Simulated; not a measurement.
# Electroresistance of Ru/BeO/Pt, part 6 of 6

Wanted: the change of resistance of Ru/BeO/Pt with the barrier's polarity. The lower electrode is Ru hcp(0001), the upper one Pt fcc(111); the barrier is BeO wurtzite(0001) (whole bilayers). In the first transport cell, after relaxation, the nearest pair of electrode and barrier is Ru–O at 2.14 Å, along the normal, at the lower face and Pt–Be at 2.40 Å, along the normal, at the upper one. All share a net of side 2.71 Å, which strains the lower electrode by -0.4 %, the upper one by -3.5 % and the barrier by +0.0 %, against typed lattice constants near PBE's. The first steps treat the bulk electrodes alone.

PBE DFT, plane waves, PAW files (the session's first sound run).

So far. Step 7 (Relaxation, polarity Be face on the lower electrode): The largest force component on a free atom ends at 0.038 eV/Å. The work functions of the outer faces are 5.08 and 5.82 eV. Step 8 (T(E) of the junction, polarity Be face on the lower …): At the Fermi level the transmission is 2.1e-4, as a zone mean for one spin on this coarse mesh. At the Fermi level the layers of this cell's barrier hold from 2.0e-4 to 0.074 states an eV and atom.

## 9. Conductance on a fine mesh, polarity Be face on the lower electrode, gap between the electrodes 11.98 Å (continued)

Level of this step: PBE DFT, plane waves, PAW files; ballistic transmission by layer matching between semi-infinite leads.

Transmission over k1 and k2. At 0.0025 eV from the Fermi level; zeros and values more than six decades under the largest are shown at that floor.

log10 of the mean of each cell; the least values stand at a floor. Values, 12 rows by 16 columns:
```
-3.9 -3.7 -3.9 -4.2 -6.0 -4.7 -4.1 -3.7 -3.6 -4.1 -4.3 -4.5 -3.6 -4.2 -4.6 -4.1
-4.4 -3.8 -4.1 -3.7 -5.5 -6.3 -4.0 -3.8 -3.9 -4.1 -4.4 -5.0 -5.0 -5.7 -5.0 -5.1
-4.9 -4.0 -3.9 -4.6 -4.6 -5.2 -5.1 -4.7 -4.3 -3.7 -4.5 -4.5 -3.6 -4.4 -4.6 -3.5
-4.9 -8.2 -6.0 -4.9 -5.0 -4.1 -3.8 -3.9 -4.3 -4.9 -5.6 -7.5 -4.9 -4.5 -5.1 -4.5
-4.3 -3.9 -4.2 -5.0 -4.5 -3.6 -3.3 -3.3 -3.4 -3.7 -4.7 -5.1 -4.3 -3.8 -4.4 -4.1
-3.8 -3.6 -4.0 -4.5 -4.7 -3.7 -3.3 -2.4 -2.5 -2.9 -3.7 -4.6 -4.3 -4.0 -3.6 -3.8
-4.0 -4.0 -3.8 -3.7 -4.6 -4.3 -3.5 -2.9 -2.5 -2.8 -3.4 -4.0 -4.7 -4.3 -3.6 -3.9
-4.4 -4.2 -4.4 -4.2 -5.9 -5.3 -4.5 -3.7 -3.4 -3.4 -3.5 -4.0 -5.2 -5.5 -4.5 -4.2
-4.4 -4.4 -4.9 -4.1 -6.0 -6.9 -5.1 -4.7 -4.5 -4.3 -4.3 -4.9 -4.6 -5.2 -8.2 -5.4
-4.0 -3.7 -5.7 -3.7 -4.1 -4.6 -3.8 -4.0 -4.5 -4.8 -5.2 -4.9 -4.5 -4.3 -3.7 -4.2
-4.4 -5.0 -5.0 -4.6 -4.9 -5.1 -4.3 -3.7 -3.6 -3.6 -4.7 -8.2 -4.3 -3.6 -3.5 -4.0
-3.9 -4.1 -4.9 -3.6 -4.2 -5.0 -4.2 -3.9 -3.8 -4.2 -4.3 -5.1 -5.0 -4.3 -4.2 -3.8
```
Columns: k1 (b1) from -0.5 to 0.472; rows upwards: k2 (b2) from -0.5 to 0.472.

G = 2.4e11 S/m² (1/G = 4.08 Ω µm²), 5.1 times the step before of this kind. The largest error estimate is 68 %, from the leads' potential steps. In the worse lead the potential repeats within 49 meV, which the program flags as too much for a lead, so G carries that doubt.

## 10. Electroresistance

This step: Tunnel electroresistance (G_up - G_down) / G_down from the conductances of both polarities, PBE DFT, plane waves, PAW files.

No new run: the two polarities are divided.

This step gave:

- conductance, first polarity (S/m²): 4.82e10
- conductance, second polarity (S/m²): 2.45e11
- electroresistance: -80 %

The two conductances carry error estimates of up to 115 % and 68 %, and more for resonances between the energies solved, which the ratio inherits.

## 11. The same cell, other settings

This step: PBE DFT, plane waves, PAW files; ballistic transmission by layer matching between semi-infinite leads; changed: magnetization = null, crystal.atoms[0].spin = 2.0.

System of this step: Ru/BeO/Pt. The cell holds 27 atoms: 11 Ru, 4 O, 4 Be and 8 Pt. Its edges and angles: a = 2.710 Å, b = 2.710 Å, c = 63.911 Å, α = 90.0°, β = 90.0°, γ = 120.0°. Regions: left electrode, 11 atoms (11 Ru); barrier, 8 atoms (4 O and 4 Be); right electrode, 8 atoms (8 Pt). Vacuum lies along c.

The setting was drawn as a possible misstep, on purpose. Where the input is shown as a difference, that is against the step before, not the twin.

The input, input.yaml:

```yaml
crystal:
  lattice:
    - [2.71, 0.0, 0.0]
    - [-1.355, 2.3469288443, 0.0]
    - [0.0, 0.0, 63.911234409]
  atoms:
    - { symbol: Ru, position: [0.33333333, 0.66666667, 0.1095269097], spin: 2.0 }
    - { symbol: Ru, position: [0.0, 0.0, 0.1432179767] }
    - { symbol: Ru, position: [0.33333333, 0.66666667, 0.1769090436] }
    - { symbol: Ru, position: [0.0, 0.0, 0.2106001106] }
    - { symbol: Ru, position: [0.33333333, 0.66666667, 0.2442911775] }
    - { symbol: Ru, position: [0.0, 0.0, 0.2779822445] }
    - { symbol: Ru, position: [0.33333333, 0.66666667, 0.3116733114] }
    - { symbol: Ru, position: [0.0, 0.0, 0.3453643784] }
    - { symbol: Ru, position: [0.33333333, 0.66666667, 0.3790554453] }
    - { symbol: Ru, position: [0.0, 0.0, 0.4127465123] }
    - { symbol: Ru, position: [0.33333333, 0.66666667, 0.4449992502] }
    - { symbol: O, position: [0.33333333, 0.66666667, 0.478433323] }
    - { symbol: Be, position: [0.66666667, 0.33333333, 0.4861128808] }
    - { symbol: O, position: [0.66666667, 0.33333333, 0.5125243385] }
    - { symbol: Be, position: [0.33333333, 0.66666667, 0.5207498194] }
    - { symbol: O, position: [0.33333333, 0.66666667, 0.5470012432] }
    - { symbol: Be, position: [0.66666667, 0.33333333, 0.5552277285] }
    - { symbol: O, position: [0.66666667, 0.33333333, 0.5815345585] }
    - { symbol: Be, position: [0.33333333, 0.66666667, 0.5897578557] }
    - { symbol: Pt, position: [0.33333333, 0.66666667, 0.6273052352] }
    - { symbol: Pt, position: [0.66666667, 0.33333333, 0.6657839713] }
    - { symbol: Pt, position: [0.0, 0.0, 0.7032321578] }
    - { symbol: Pt, position: [0.33333333, 0.66666667, 0.7406803443] }
    - { symbol: Pt, position: [0.66666667, 0.33333333, 0.7781285308] }
    - { symbol: Pt, position: [0.0, 0.0, 0.8155767173] }
    - { symbol: Pt, position: [0.33333333, 0.66666667, 0.8530249038] }
    - { symbol: Pt, position: [0.66666667, 0.33333333, 0.8904730903] }
kpoints:
  mp_grid: { grid: [12, 12, 1] }
scf:
  occupations: { method: fermi_dirac, width: 0.1 }
  max_iter: 150
hamiltonian:
  xc: pbe
output:
  transmission:
    kmesh: [18, 18]
    e_range: [-3, 3]
    de: 0.1
    leads: [[4, 6], [23, 24]]
  dos: { projected: true, e_range: [-6, 5], de: 0.05 }
  write_potential: true
  write_density: true
  volumetric_format: npy
```

The run is started by

```bash
$ dft run input.yaml --threads 4 --pin off --max-ram 12288MiB --backend cpu --events-out ev --progress --plain --runs-dir out
```

Numbers of over 12 decimals in the logs are rounded to 6 here.

Output:

```text
Error: inconsistent input (magnetization.spin_polarized): false but per-atom `spin:`, `per_species`, `initial_magnetization`, `magnetic_field`, or `spin_locking` is set
```

Run time: 0.02 s. Hardware: 4 threads of Arm Neoverse V2, shared host; peak memory 0.029 GiB.

The input was rejected at the start.

The program's message: “Error: inconsistent input (magnetization.spin_polarized): false but per-atom `spin:`, `per_species`, `initial_magnetization`, `magnetic_field`, or `spin_locking` is set”

The change that led to it: crystal.atoms[0].spin = 2.0.

## 12. Summary of results

| Property | Result |
| --- | --- |
| conductance, O face on the lower electrode | 4.8e10 S/m² |
| conductance, Be face on the lower electrode | 2.4e11 S/m² |

In words: The two polarities differ in conductance by a factor of 5.1, the better conductor being «Be face on the lower electrode», a contrast that the error estimates leave in doubt. The polarity here is that of growth: the two cells are two junctions, and whether a field could switch one into the other isn't tested. The distance between the electrodes differs too: it is 11.65 against 11.98 Å. For band edges and narrow resonances between the energies solved the program's estimate reaches 186 %, so such features can't be ruled out. The program's largest other error estimate on these conductances is 115 %, from the leads' potential steps, in the run that gave 4.8e10 S/m², so that value may be off by a large factor, and what is derived from it shares the doubt. In 2 of these 2 runs a lead's potential steps by more than 25 meV, which the program flags as too much. No spin-orbit coupling, phonons, disorder or image charges enter; the interfaces are ordered, one cell wide and lattice-matched by strain. Semilocal gaps are too small, which can bring a band edge of the barrier nearer to the Fermi level than it is.

[Logs are printed without paths, hosts, clocks, repeated set-up lines and the standing remarks that a program may print on its own settings, such as how far it seeks lower states.]

[Hosts, paths, dates, database ids (printed as entryN), source tags and the programs' standing remarks are cut or masked in the printed files.]
